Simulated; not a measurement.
# One crystal, many levels of theory: GeH6CBr3N (CH3NH3GeBr3), part 2 of 2

Aim: the gap of GeH6CBr3N (CH3NH3GeBr3) at several levels of theory on one structure, with the time that each takes.

Density functionals, hybrids and G0W0, plane waves, PAW. Known limits of the many-body steps: finite bands, screening cutoff and k mesh; no spin-orbit coupling in G0W0.

So far. Step 4 (HSE06 on the 4×4×4 mesh): Over mesh and listed points the gap is 1.661 eV, direct, at k = (0.500, 0.500, 0.500). HSE06 against PBEsol: 1.661 − 1.033 = +0.628 eV, with the same mesh, files and cutoff, and both edges at the same k points. Step 5 (HSE06+SOC on the 2×2×2 mesh): Over mesh and listed points the gap is 1.746 eV, direct, at k = (0.500, 0.500, 0.500). HSE06+SOC against HSE06: 1.746 − 1.661 = +0.085 eV.

The structure was built from a prototype and need not be the compound's stable phase.

In doubt: masses and optical values from hybrid runs of this build are listed as unsure (step 7), which bears on the screening that GW takes from such a start.

## 6. G0W0@PBEsol, 4×4×4 mesh, 582 empty bands, screening to 130 eV, PAW set soft_1 files

G0W0 replaces the xc potential by a self-energy built once from the orbitals of the start. Levels are corrected in the window of bands that the input names, at points of the mesh.

This step: G0W0 on PBEsol, plane waves, PAW; PAW set soft_1.

File input.yaml:

```yaml
crystal:
  lattice:
    - [5.5467969221, 0.3702694348, 0.0049253558]
    - [0.3702694348, 5.6450359083, -0.046829508]
    - [0.0049253558, -0.046829508, 5.5495500431]
  atoms:
    - { symbol: C, position: [0.9290273899, 0.9115766737, 1.002304231] }
    - { symbol: "N", position: [0.082932378, 0.1051282868, -0.0021496463] }
    - { symbol: H, position: [1.0472006063, 0.7401270702, 1.0007242073] }
    - { symbol: H, position: [0.192228908, 1.0925891574, 0.8439182886] }
    - { symbol: H, position: [0.81193204, -0.0760669468, 0.842588036] }
    - { symbol: H, position: [-0.0238869375, 0.2701527467, -0.0014611858] }
    - { symbol: H, position: [0.8177735738, -0.0694615116, 0.1667816348] }
    - { symbol: H, position: [0.1960831932, 1.0992905295, 0.1481715727] }
    - { symbol: Ge, position: [0.5122581063, 0.510998608, 0.479648026] }
    - { symbol: Br, position: [0.5190301639, 0.4745762345, 0.018859772] }
    - { symbol: Br, position: [0.4382141512, -0.0289307855, 0.4965308816] }
    - { symbol: Br, position: [-0.0332405306, 0.4691841807, 0.5037707734] }
kpoints:
  mp_grid: { grid: [4, 4, 4] }
hamiltonian:
  xc: pbesol
  pseudopotentials: { kind: paw, paw: { folder: soft_1 }, xc_functional: pbe }
scf:
  occupations: { method: fixed }
gw:
  n_empty_bands: 582
  ecut_chi: 130.0
  qp_bands: [v4, c4]
  qp_kpoints: band_edges
  screening: { model: contour_deformation }
```

The run is started by

```sh
$ dft run input.yaml --threads 2 --pin off --max-ram 92160MiB --backend cuda --events-out ev --progress --plain --runs-dir out --devices 1 --max-vram 13GiB
```

Numbers of over 12 decimals in the logs are rounded to 6 here.

The program printed:

```text
GPUs: using 1 of 1 available (devices: 1).
[...]
GPU FFT provider: cuFFT
GPU libraries: cuBLAS 13.8.2, cuFFT 12.4.0, cuSOLVER 12.3.4
Crystal: 12 atoms, lattice volume = 172.993 Å³
Basis set: ecut = 420 eV, 3385 PW (Γ)
Bands: 37, of which v1, the nominal top of the filled ones, is band 25 counted from 1 (24 counted from 0)
Symmetry: 1 space group operations
[...]
k-points: 36 of 64 (time reversal used)
[...]
33    23      1.1014   -19.2705     2.8636   -15.4134  0.7286     0.0061     0.1079  root ?
[...]
35    26      4.6350    -8.6453    -3.5032   -12.5046  0.7663     4.9950     4.9912  root
    35    27      4.7779    -8.6413    -3.5322   -12.5361  0.7649     5.1445     5.1405  root
    35    28      5.0362    -8.3357    -3.5905   -12.2943  0.7650     5.4085     5.4043  root
    35    29      8.1379    -5.1533    -4.0196    -9.7879  0.7912     8.7675     8.7529  root
[key lines of the parts left out:]
SCF converged after 10 iterations
Free energy (F): -13187.382552 eV
Fermi energy:    3.601567 eV
```

Run time: 2 min. Hardware: 1 × NVIDIA H100 80GB HBM3 (shared by 6 runs) with 2 threads of AMD EPYC 7R13 (Zen 3), shared host; peak memory 4.9 GiB.

Numbers from this step:

- bands summed: 607
- RPA ε∞ on this mesh (eigenvalues): 6.154, 7.497, 8.132
- plane waves in the screening matrix: 585
- G0W0 gap over the corrected points: 1.897 eV
- k of the valence top: -0.5, -0.5, -0.5
- k of the conduction bottom: -0.5, -0.5, -0.5
- starting gap on the mesh: 1.033 eV
- Z at the valence top: 0.7558
- Z at the conduction bottom: 0.7663
- least direct G0W0 gap over the corrected points: 1.897 eV

Over 12 of 36 irreducible mesh points the G0W0 gap is 1.897 eV, direct, at k = (-0.500, -0.500, -0.500). The PBEsol gap of this run on the mesh is 1.033 eV. The two states that bound the G0W0 gap lie that far apart at the start, so the correction of the gap is 1.897 − 1.033 = +0.864 eV. The program marks 2 of the 96 corrected levels as in doubt (energies apart, Σc rises), neither edge state among them.

## 7. G0W0@HSE06, 4×4×4 mesh, 270 empty bands, screening to 78 eV, PAW set soft_1 files

This step: G0W0 on HSE06, plane waves, PAW; PAW set soft_1.

input.yaml: that of step 6 with these lines changed.

```diff
@@ -21,4 +21,4 @@
 hamiltonian:
-  xc: pbesol
-  pseudopotentials: { kind: paw, paw: { folder: soft_1 }, xc_functional: pbe }
+  xc: hse06
+  pseudopotentials: { kind: paw, paw: { folder: soft_1 } }
 scf:
@@ -26,4 +26,4 @@
 gw:
-  n_empty_bands: 582
-  ecut_chi: 130.0
+  n_empty_bands: 270
+  ecut_chi: 78
   qp_bands: [v4, c4]
```

The program printed:

```text
GPUs: using 1 of 1 available (devices: 1).
[...]
GPU FFT provider: cuFFT
GPU libraries: cuBLAS 13.8.2, cuFFT 12.4.0, cuSOLVER 12.3.4
Crystal: 12 atoms, lattice volume = 172.993 Å³
Basis set: ecut = 420 eV, 3385 PW (Γ)
Bands: 37, of which v1, the nominal top of the filled ones, is band 25 counted from 1 (24 counted from 0)
Symmetry: 1 space group operations
[...]
k-points: 36 of 64 (time reversal used)
[...]
0    28      8.6834    -3.8989    -3.4431    -7.5708  0.8277     8.9131     8.9122  root
     0    29      8.9219    -5.9388    -3.8338   -10.0293  0.7889     9.1797     9.1787  root
[...]
35    26      5.0462    -8.3779    -3.2273   -11.9671  0.8014     5.4102     5.4081  root
    35    27      5.1918    -8.2907    -3.2433   -11.8874  0.7999     5.5472     5.5451  root
    35    28      5.4710    -8.0381    -3.2791   -11.6589  0.8001     5.8146     5.8126  root
    35    29      8.7937    -4.9136    -3.6075    -8.9399  0.8252     9.2155     9.2125  root
[key lines of the parts left out:]
Free energy (F): -13386.434745 eV
Fermi energy:    3.384789 eV
```

It took 2.3 min on 1 × NVIDIA H100 80GB HBM3 (shared by 6 runs) with 2 threads; peak memory 2.7 GiB; 3.1 min of CPU time.

This step gave:

* bands summed: 295
* RPA ε∞ on this mesh (eigenvalues): 4.434, 4.981, 5.305
* plane waves in the screening matrix: 267
* G0W0 gap over the corrected points: 2.177 eV
* k of the valence top: -0.5, -0.5, -0.5
* k of the conduction bottom: -0.5, -0.5, -0.5
* starting gap on the mesh: 1.661 eV
* Z at the valence top: 0.7937
* Z at the conduction bottom: 0.8014
* least direct G0W0 gap over the corrected points: 2.177 eV

Over 13 of 36 irreducible mesh points the G0W0 gap is 2.177 eV, direct, at k = (-0.500, -0.500, -0.500). The HSE06 gap of this run on the mesh is 1.661 eV. The two states that bound the G0W0 gap lie that far apart at the start, so the correction of the gap is 2.177 − 1.661 = +0.516 eV. G0W0@HSE06 against G0W0@PBEsol with 607 bands: 2.177 − 1.897 = +0.280 eV. The runs also differ in empty bands (582 and 270) and screening cutoff (eV) (130.0 and 78), so how much of this comes from the start alone is not known.

## 8. All levels together

Each gap is the least one over the points named; times are wall times on shared hosts, not benchmarks. A G0W0 time includes the run's own self-consistent start. Runs with listed points see these and the mesh alone, so an edge that moves elsewhere is missed. Rows marked * are further runs, not shown as steps, whose inputs differ from the G0W0 step on the same start in the columns given; solver thresholds can differ too. Symmetry makes (0.500, 0.500, 0.500) and (-0.500, -0.500, -0.500) one point.

```
       level   mesh       files, cutoff  bands summed, screening                            points  gap (eV)               valence top         conduction bottom  least direct gap (eV)     time
      PBEsol  4×4×4  soft_1 PAW, 420 eV                        -                     mesh and path     1.033     (0.500, 0.500, 0.500)     (0.500, 0.500, 0.500)                  1.033     11 s
  PBEsol+SOC  4×4×4  soft_1 PAW, 420 eV                        -            mesh and listed points     0.989     (0.500, 0.500, 0.500)     (0.500, 0.500, 0.500)                  0.989     12 s
       HSE06  4×4×4  soft_1 PAW, 420 eV                        -            mesh and listed points     1.661     (0.500, 0.500, 0.500)     (0.500, 0.500, 0.500)                  1.661     50 s
   HSE06+SOC  2×2×2  soft_1 PAW, 420 eV                        -            mesh and listed points     1.746     (0.500, 0.500, 0.500)     (0.500, 0.500, 0.500)                  1.746     32 s
G0W0@PBEsol*  4×4×4  soft_1 PAW, 420 eV               172, 52 eV  12 of 36 irreducible mesh points     1.661  (-0.500, -0.500, -0.500)  (-0.500, -0.500, -0.500)                  1.661     34 s
 G0W0@PBEsol  4×4×4  soft_1 PAW, 420 eV              607, 130 eV  12 of 36 irreducible mesh points     1.897  (-0.500, -0.500, -0.500)  (-0.500, -0.500, -0.500)                  1.897    2 min
  G0W0@HSE06  4×4×4  soft_1 PAW, 420 eV               295, 78 eV  13 of 36 irreducible mesh points     2.177  (-0.500, -0.500, -0.500)  (-0.500, -0.500, -0.500)                  2.177  2.3 min
```

## 9. Summary of results

```yaml
pbesol_over_mesh_and_path: 1.033 eV
pbesol_soc_over_mesh_and_listed_points: 0.989 eV
hse06_over_mesh_and_listed_points: 1.661 eV
hse06_soc_over_mesh_and_listed_points: 1.746 eV
g0w0_pbesol_607_bands_4x4x4_over_12_of_36_irreducible_mesh_points: 1.897 eV
g0w0_hse06_over_13_of_36_irreducible_mesh_points: 2.177 eV
known_limits: finite bands, screening cutoff and k mesh; no spin-orbit coupling in G0W0
```

In words: The rows run from 0.989 eV (PBEsol+SOC) to 2.177 eV (G0W0@HSE06). They differ in mesh, bands and screening cutoff of G0W0 and the points over which the gap was sought as well as in level, so only pairs that share these are like for like. PBEsol+SOC against PBEsol: 0.989 − 1.033 = −0.044 eV, with the same mesh, set of files (read in its fully relativistic form for the spin-orbit run) and cutoff, and both edges at the same k points. The spin-orbit run sees mesh and listed points alone, so its gap is an upper bound: the coupling can move an edge off these points, the more so as this crystal has no centre of inversion, and the change over the zone, its sign included where it is small, is not known. HSE06 against PBEsol: 1.661 − 1.033 = +0.628 eV, with the same mesh, files and cutoff, and both edges at the same k points. G0W0@PBEsol (607 bands, 4×4×4) moves the gap of its own start on the mesh by 1.897 − 1.033 = +0.864 eV, between the same two levels. Both edges that PBEsol shows over mesh and path lie at k points where levels were corrected. Levels at other points were not corrected, so a lower G0W0 gap elsewhere in the zone is not ruled out. G0W0@HSE06 moves the gap of its own start on the mesh by 2.177 − 1.661 = +0.516 eV, between the same two levels. Both edges that HSE06 shows over mesh and listed points lie at k points where levels were corrected. Levels at other points were not corrected, so a lower G0W0 gap elsewhere in the zone is not ruled out. What spin-orbit coupling does to the G0W0 levels was not computed, so no sum with the G0W0 gap is formed. For G0W0@PBEsol: from 172 bands and 52 eV to 607 bands and 130 eV the gap moves by 1.897 − 1.661 = +0.236 eV; bands and screening cutoff rise together, so their parts are not told apart. Two runs can't test a law of convergence, so the limit is not known. The other G0W0 rows are shown at one basis each (295 bands), so their distance from the limit is not known here. For G0W0@PBEsol (607 bands, 4×4×4): the program marks 2 of the 96 corrected levels as in doubt (energies apart, Σc rises), neither edge state among them. The G0W0 runs are scalar-relativistic. No pair of G0W0 runs that differ in the mesh alone is shown (4×4×4 is a supercell whose nearest images lie 22 Å apart), so the error from the mesh is not known here. G0W0 is shown with one set of atomic data (soft_1 PAW), so the error from the files is not known here.

[Paths, hosts, dates, memory and timing lines, banners, echoed tables and standing remarks are left out of the program output.]

[Logs are printed without paths, hosts, clocks, repeated set-up lines and the standing remarks that a program may print on its own settings, such as how far it seeks lower states.]

[Runs of the session that timed out or met a known fault of the program may be left out.]

[Cells called generated may have been cut or substituted from an entry of the Crystallography Open Database or the Materials Project.]

[Hosts, paths, dates, database ids (printed as entryN), source tags and the programs' standing remarks are cut or masked in the printed files.]

[Where an RPA ε∞ is given, it is that of the G0W0 mesh and is not shown converged in it. Names of k-points follow the symmetry that the program found, which can be lower than the space group named. Band edges on a path are those of the sampled points; other points can move an edge, and change direct to indirect where valleys lie close.]

[Hybrid gaps are those of their k-mesh and are not shown converged in it.]
